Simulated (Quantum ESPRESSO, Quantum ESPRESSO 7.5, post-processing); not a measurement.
**2H-CrSe2, 1 layer: vacuum convergence**

Wanted: the cheapest sound input for 2H-CrSe2, 1 layer, from a series that sets result against time.

Method: plane-wave DFT, PBE, SSSP efficiency pseudopotentials, in Quantum ESPRESSO 7.5.

Most raw output is cut from this account.

### Step 1. The structure

The cell holds 3 atoms: 2 Se and 1 Cr. Cell: a = 3.210 Å, b = 3.210 Å, c = 27.269 Å, α = 90.0°, β = 90.0°, γ = 120.0°. It derives from CrSe2. Vacuum lies along c.

This sheet is a model structure: its symmetry is held, and its stability is not tested here.

This run has no spin polarisation, although Cr can carry a moment. A spin-polarised state was not tried and may lie lower.

### Step 2. SCF with pw.x: 24 Å of vacuum

The first run is the reference of the series.

c0.in reads:

```
&control
  prefix = 'c0'
  outdir = './out'
  pseudo_dir = './pseudo'
  calculation = 'scf'
  tprnfor = .true.
/
&system
  ibrav = 0
  nat = 3
  ntyp = 2
  ecutwfc = 45
  ecutrho = 360
  occupations = 'smearing'
  smearing = 'fd'
  degauss = 0.004
/
&electrons
  conv_thr = 1e-07
  mixing_beta = 0.4
  electron_maxstep = 120
  mixing_mode = 'local-TF'
/
ATOMIC_SPECIES
  Se  78.9710  Se_pbe_v1.uspp.F.UPF
  Cr  51.9961  cr_pbe_v1.5.uspp.F.UPF
CELL_PARAMETERS angstrom
  3.21000000000000 0.00000000000000 0.00000000000000
  -1.60500000000000 2.77994154614805 0.00000000000000
  0.00000000000000 0.00000000000000 27.26872513374863
ATOMIC_POSITIONS crystal
  Se  0.333333333333 0.666666666667 0.440064577319
  Cr  0.000000000000 0.000000000000 0.500000000000
  Se  0.333333333333 0.666666666667 0.559935422681
K_POINTS automatic
  12 12 1 0 0 0
```

Started as:

```
$ OMP_NUM_THREADS=1 mpirun -n 4 pw.x -nk 4 -in c0.in > c0.out
```

Wall time 45 s (4 MPI ranks of Intel Xeon Platinum 8488C (Sapphire Rapids), shared host); peak memory 1.1 GiB; 3 min of CPU time.

Numbers from this step:

```
free energy                          : -3575.5918 eV
Fermi energy                         : -1.407 eV
valence top, on the run's zero       : -1.791 eV
conduction bottom, on the run's zero : -1.009 eV
gap by band count                    : 0.7816 eV
```

The program's own clock; routines nest. Time by routine:

```
  routine  wall time (s)  calls
    PWSCF          44.43      1
electrons          41.07      1
  c_bands           12.8     17
  cegterg          10.62     85
 sum_band           9.46     17
    h_psi           8.36    311
  mix_rho           8.15     17
 vloc_psi           6.97    311
     newd           6.94     18
     fftw           6.58   8655
 v_of_rho           3.83     18
     ffts           3.34   2003
      fft           2.38    243
 init_run           2.26      1
```

The run needed 17 iterations to bring the estimated error under 1e-07 Ry; the largest force on any atom, held or free, is 0.88 eV/Å.

### Step 3. Potential by pp.x

plot_num = 11 writes the bare and Hartree potential. It leaves out exchange and correlation, which fade slowly, so it flattens close to the surface.

c0.pot.in reads:

```
&inputpp
  prefix = 'c0'
  outdir = './out'
  filplot = 'c0.pot.dat'
  plot_num = 11
/
```

Started as:

```
$ OMP_NUM_THREADS=1 mpirun -n 4 pp.x -in c0.pot.in > c0.pot.out
```

It took 2.9 s on 4 MPI ranks; peak memory 0.51 GiB; 10 s of CPU time.

Read from the output:

- potential in the middle of the vacuum, over the valence top: 5.146 eV

Electrostatic potential energy of an electron; zero at the highest filled level of the SCF mesh. The potential energy, planar mean by z:

z (Å), potential energy, planar mean (eV) and a bar from the least value:
```
        0        5.1 ##############################
        1        5.1 ##############################
        2        5.1 ##############################
        3        5.1 ##############################
        4        5.1 ##############################
        5        5.1 ##############################
        6        5.1 ##############################
        7        5.1 ##############################
        8        5.1 ##############################
        9        5.1 ##############################
       10        5.0 ##############################
       11        2.2 ##########################
       12      -17.3 
       13       -5.1 ################
       14      -10.7 #########
       15      -14.3 ####
       16       -1.3 #####################
       17        4.8 ##############################
       18        5.1 ##############################
       19        5.1 ##############################
       20        5.1 ##############################
       21        5.1 ##############################
       22        5.1 ##############################
       23        5.1 ##############################
       24        5.1 ##############################
       25        5.1 ##############################
       26        5.1 ##############################
       27        5.1 ##############################
```

Inside the slab this potential holds the local part of the pseudopotentials, which can be repulsive at the nuclei; only its value in the vacuum has a meaning of its own.

### Step 4. Ground state: 18 Å of vacuum

c2.in is the input of step 2 with these lines changed:

```diff
@@ -1,3 +1,3 @@
 &control
-  prefix = 'c0'
+  prefix = 'c2'
   outdir = './out'
@@ -29,7 +29,7 @@
   -1.60500000000000 2.77994154614805 0.00000000000000
-  0.00000000000000 0.00000000000000 27.26872513374863
+  0.00000000000000 0.00000000000000 21.26872513374863
 ATOMIC_POSITIONS crystal
-  Se  0.333333333333 0.666666666667 0.440064577319
+  Se  0.333333333333 0.666666666667 0.423156533521
   Cr  0.000000000000 0.000000000000 0.500000000000
-  Se  0.333333333333 0.666666666667 0.559935422681
+  Se  0.333333333333 0.666666666667 0.576843466479
 K_POINTS automatic
```

Started as:

```
$ OMP_NUM_THREADS=1 mpirun -n 4 pw.x -nk 4 -in c2.in > c2.out
```

The job ended after 30 s (4 MPI ranks; peak memory 0.91 GiB; 1.8 min of CPU time).

Read from the output:

```
Fermi energy                         : -0.4596 eV
valence top, on the run's zero       : -0.8437 eV
conduction bottom, on the run's zero : -0.06165 eV
gap by band count                    : 0.7820 eV
```

The program's own clock; routines nest. Time by routine:

```
  routine  wall time (s)  calls
    PWSCF          28.94      1
electrons          21.77      1
  c_bands           7.02     15
  cegterg           5.75     75
 sum_band           5.12     15
    h_psi           4.45    276
     newd           4.09     16
 init_run           3.99      1
  mix_rho           3.75     15
 vloc_psi           3.56    276
     fftw           3.37   7717
 v_of_rho           2.37     16
     ffts           1.96   1669
  potinit           1.82      1
```

### Step 5. Electrostatic potential

c2.pot.in reads:

```
&inputpp
  prefix = 'c2'
  outdir = './out'
  filplot = 'c2.pot.dat'
  plot_num = 11
/
```

Started as:

```
$ OMP_NUM_THREADS=1 mpirun -n 4 pp.x -in c2.pot.in > c2.pot.out
```

The job ended after 1.7 s (4 MPI ranks; peak memory 0.16 GiB; 5.8 s of CPU time).

This step gave:

* potential in the middle of the vacuum, over the valence top: 5.145 eV

Counted from each run's own zero (the valence top), the vacuum level differs from the first run's by -0 meV.

### Step 6. Ground state: 14 Å of vacuum

c4.in is the input of step 4 with these lines changed:

```diff
@@ -1,3 +1,3 @@
 &control
-  prefix = 'c2'
+  prefix = 'c4'
   outdir = './out'
@@ -29,7 +29,7 @@
   -1.60500000000000 2.77994154614805 0.00000000000000
-  0.00000000000000 0.00000000000000 21.26872513374863
+  0.00000000000000 0.00000000000000 17.26872513374863
 ATOMIC_POSITIONS crystal
-  Se  0.333333333333 0.666666666667 0.423156533521
+  Se  0.333333333333 0.666666666667 0.405357080258
   Cr  0.000000000000 0.000000000000 0.500000000000
-  Se  0.333333333333 0.666666666667 0.576843466479
+  Se  0.333333333333 0.666666666667 0.594642919742
 K_POINTS automatic
```

Started as:

```
$ OMP_NUM_THREADS=1 mpirun -n 4 pw.x -nk 4 -in c4.in > c4.out
```

The job ended after 20 s (4 MPI ranks; peak memory 0.79 GiB).

Numbers from this step:

| Property | Result |
| --- | --- |
| Fermi energy | 0.5365 eV |
| valence top, on the run's zero | 0.1526 eV |
| conduction bottom, on the run's zero | 0.9344 eV |
| gap by band count | 0.7818 eV |

The program's own clock; routines nest. Time by routine:

```
  routine  wall time (s)  calls
    PWSCF           19.2      1
electrons          16.23      1
  c_bands           5.35     15
  cegterg           4.42     75
 sum_band           3.84     15
    h_psi           3.65    290
     newd           3.03     16
 vloc_psi           2.97    290
     fftw           2.87   7831
  mix_rho           2.47     15
 init_run           2.33      1
 v_of_rho           1.69     16
     ffts           1.36   1569
      fft           1.17    217
```

### Step 7. Potential by pp.x

c4.pot.in reads:

```
&inputpp
  prefix = 'c4'
  outdir = './out'
  filplot = 'c4.pot.dat'
  plot_num = 11
/
```

Started as:

```
$ OMP_NUM_THREADS=1 mpirun -n 4 pp.x -in c4.pot.in > c4.pot.out
```

It took 1.7 s on 4 MPI ranks; peak memory 0.13 GiB; 5.9 s of CPU time.

Counted from each run's own zero (the valence top), the vacuum level differs from the first run's by -1 meV.

### Step 8. Self-consistent run: 12 Å of vacuum

c6.in is the input of step 6 with these lines changed:

```diff
@@ -1,3 +1,3 @@
 &control
-  prefix = 'c4'
+  prefix = 'c6'
   outdir = './out'
@@ -29,7 +29,7 @@
   -1.60500000000000 2.77994154614805 0.00000000000000
-  0.00000000000000 0.00000000000000 17.26872513374863
+  0.00000000000000 0.00000000000000 15.26872513374863
 ATOMIC_POSITIONS crystal
-  Se  0.333333333333 0.666666666667 0.405357080258
+  Se  0.333333333333 0.666666666667 0.392960116018
   Cr  0.000000000000 0.000000000000 0.500000000000
-  Se  0.333333333333 0.666666666667 0.594642919742
+  Se  0.333333333333 0.666666666667 0.607039883982
 K_POINTS automatic
```

Started as:

```
$ OMP_NUM_THREADS=1 mpirun -n 4 pw.x -nk 4 -in c6.in > c6.out
```

The job ended after 16 s (4 MPI ranks; peak memory 0.71 GiB).

Numbers from this step:

```
Fermi energy                         : 1.230 eV
valence top, on the run's zero       : 0.8462 eV
conduction bottom, on the run's zero : 1.628 eV
gap by band count                    : 0.7819 eV
```

The program's own clock; routines nest. Time by routine:

```
  routine  wall time (s)  calls
    PWSCF          15.41      1
electrons          13.22      1
  c_bands            4.3     14
  cegterg           3.61     70
 sum_band           3.18     14
    h_psi           2.76    261
     newd           2.54     15
 vloc_psi            2.2    261
     fftw           2.14   7312
  mix_rho           1.91     14
 init_run           1.68      1
 v_of_rho           1.42     15
      fft           1.28    204
   hinit0           1.04      1
```

### Step 9. Potential by pp.x

c6.pot.in reads:

```
&inputpp
  prefix = 'c6'
  outdir = './out'
  filplot = 'c6.pot.dat'
  plot_num = 11
/
```

Started as:

```
$ OMP_NUM_THREADS=1 mpirun -n 4 pp.x -in c6.pot.in > c6.pot.out
```

It took 1.7 s on 4 MPI ranks; peak memory 0.13 GiB; 5.9 s of CPU time.

Counted from each run's own zero (the valence top), the vacuum level differs from the first run's by -0 meV.

### Step 10. SCF with pw.x: 10 Å of vacuum

c8.in is the input of step 8 with these lines changed:

```diff
@@ -1,3 +1,3 @@
 &control
-  prefix = 'c6'
+  prefix = 'c8'
   outdir = './out'
@@ -29,7 +29,7 @@
   -1.60500000000000 2.77994154614805 0.00000000000000
-  0.00000000000000 0.00000000000000 15.26872513374863
+  0.00000000000000 0.00000000000000 13.26872513374863
 ATOMIC_POSITIONS crystal
-  Se  0.333333333333 0.666666666667 0.392960116018
+  Se  0.333333333333 0.666666666667 0.376825953481
   Cr  0.000000000000 0.000000000000 0.500000000000
-  Se  0.333333333333 0.666666666667 0.607039883982
+  Se  0.333333333333 0.666666666667 0.623174046519
 K_POINTS automatic
```

Started as:

```
$ OMP_NUM_THREADS=1 mpirun -n 4 pw.x -nk 4 -in c8.in > c8.out
```

The job ended after 14 s (4 MPI ranks; peak memory 0.65 GiB).

Read from the output:

| Item | Value |
| --- | --- |
| free energy | -3575.5917 eV |
| Fermi energy | 2.134 eV |
| valence top, on the run's zero | 1.750 eV |
| conduction bottom, on the run's zero | 2.532 eV |

The program's own clock; routines nest. Time by routine:

```
  routine  wall time (s)  calls
    PWSCF          13.44      1
electrons          11.15      1
  c_bands           3.68     14
  cegterg           3.14     70
 sum_band           2.69     14
    h_psi           2.49    263
     newd           2.08     15
 vloc_psi           2.01    263
     fftw           1.96   7440
 init_run           1.83      1
  mix_rho           1.57     14
 v_of_rho           1.26     15
      fft            1.1    204
   hinit0           0.93      1
```

### Step 11. Potential by pp.x

c8.pot.in reads:

```
&inputpp
  prefix = 'c8'
  outdir = './out'
  filplot = 'c8.pot.dat'
  plot_num = 11
/
```

Started as:

```
$ OMP_NUM_THREADS=1 mpirun -n 4 pp.x -in c8.pot.in > c8.pot.out
```

It took 1.6 s on 4 MPI ranks; peak memory 0.13 GiB; 5.5 s of CPU time.

Numbers from this step:

```
potential in the middle of the vacuum, over the valence top : 5.144 eV
```

Counted from each run's own zero (the valence top), the vacuum level differs from the first run's by -1 meV.

### Step 12. SCF with pw.x: 8 Å of vacuum

c10.in is the input of step 10 with these lines changed:

```diff
@@ -1,3 +1,3 @@
 &control
-  prefix = 'c8'
+  prefix = 'c10'
   outdir = './out'
@@ -29,7 +29,7 @@
   -1.60500000000000 2.77994154614805 0.00000000000000
-  0.00000000000000 0.00000000000000 13.26872513374863
+  0.00000000000000 0.00000000000000 11.26872513374863
 ATOMIC_POSITIONS crystal
-  Se  0.333333333333 0.666666666667 0.376825953481
+  Se  0.333333333333 0.666666666667 0.354964732259
   Cr  0.000000000000 0.000000000000 0.500000000000
-  Se  0.333333333333 0.666666666667 0.623174046519
+  Se  0.333333333333 0.666666666667 0.645035267741
 K_POINTS automatic
```

Started as:

```
$ OMP_NUM_THREADS=1 mpirun -n 4 pw.x -nk 4 -in c10.in > c10.out
```

The job ended after 12 s (4 MPI ranks; peak memory 0.58 GiB; 47 s of CPU time).

Numbers from this step:

| Quantity | Value |
| --- | --- |
| free energy | -3575.5906 eV |
| Fermi energy | 3.36 eV |
| valence top, on the run's zero | 2.976 eV |
| conduction bottom, on the run's zero | 3.758 eV |

The program's own clock; routines nest. Time by routine:

```
  routine  wall time (s)  calls
    PWSCF          11.27      1
electrons           9.16      1
  c_bands            3.1     14
  cegterg           2.62     70
 sum_band           2.36     14
    h_psi            2.2    267
 vloc_psi           1.81    267
     fftw           1.79   7232
     newd           1.72     15
 init_run           1.61      1
 v_of_rho           1.05     15
  mix_rho           1.03     14
     ffts           0.76   1096
      fft           0.69    204
```

### Step 13. Electrostatic potential

c10.pot.in reads:

```
&inputpp
  prefix = 'c10'
  outdir = './out'
  filplot = 'c10.pot.dat'
  plot_num = 11
/
```

Started as:

```
$ OMP_NUM_THREADS=1 mpirun -n 4 pp.x -in c10.pot.in > c10.pot.out
```

It took 1.5 s on 4 MPI ranks; peak memory 0.13 GiB; 5.1 s of CPU time.

Numbers from this step:

- potential in the middle of the vacuum, over the valence top: 5.136 eV

Counted from each run's own zero (the valence top), the vacuum level differs from the first run's by -10 meV.

### Step 14. The series side by side

All levels:

```
         level  vacuum level over the valence top (eV)  its change from the first (meV)  energy from the first (meV an atom)  SCF iterations  wall time (s)  peak memory (GiB)  CPU time (s)
24 Å of vacuum                                   5.146                                0                                    0              17           45.2               1.11         177.7
18 Å of vacuum                                   5.145                           -0.499                             -7.03e-4              15          30.24               0.91         106.7
14 Å of vacuum                                   5.145                          -0.5862                            -0.001837              15          19.88               0.79         78.68
12 Å of vacuum                                   5.145                          -0.4977                            -0.001247              14          16.12               0.71         63.53
10 Å of vacuum                                   5.144                           -1.331                              0.01893              14          14.13               0.65         55.65
 8 Å of vacuum                                   5.136                           -9.981                               0.3951              14          11.95               0.58         46.94
```

### Step 15. What came out

| Quantity | Value |
| --- | --- |
| vacuum level over the valence top, 24 Å of vacuum | 5.146 eV |
| cheapest step of the main series that, with all steps before it, keeps the vacuum level within 20 meV of the first | 8 Å of vacuum: -10 meV, 47 s of CPU time against 3 min |
| setting with the largest shift of the level | 8 Å of vacuum: -10 meV |

**Reading.** The cheapest step of the main series that, with all steps before it, keeps the vacuum level within 20 meV of the first is 8 Å of vacuum: -10 meV, 47 s of CPU time against 3 min. Over the series the energy moves by up to 0.395 meV an atom and the vacuum level by up to 10 meV. The level is read in the middle of the vacuum, where a short gap still holds the tails of both faces. The times come from a shared host and are rough. Peak memory is sampled during the run and can miss the peak. The geometry is as built, not relaxed.

[Logs are printed without paths, hosts, clocks, repeated set-up lines and the standing remarks that a program may print on its own settings, such as how far it seeks lower states.]

[Hosts, paths, dates, database ids (printed as entryN), source tags and the programs' standing remarks are cut or masked in the printed files.]

[Maps of the electrostatic potential energy from the unnamed code leave out the sawtooth potential of an applied field or a dipole correction, so their vacuum need not be flat; planar profiles and work functions include it.]
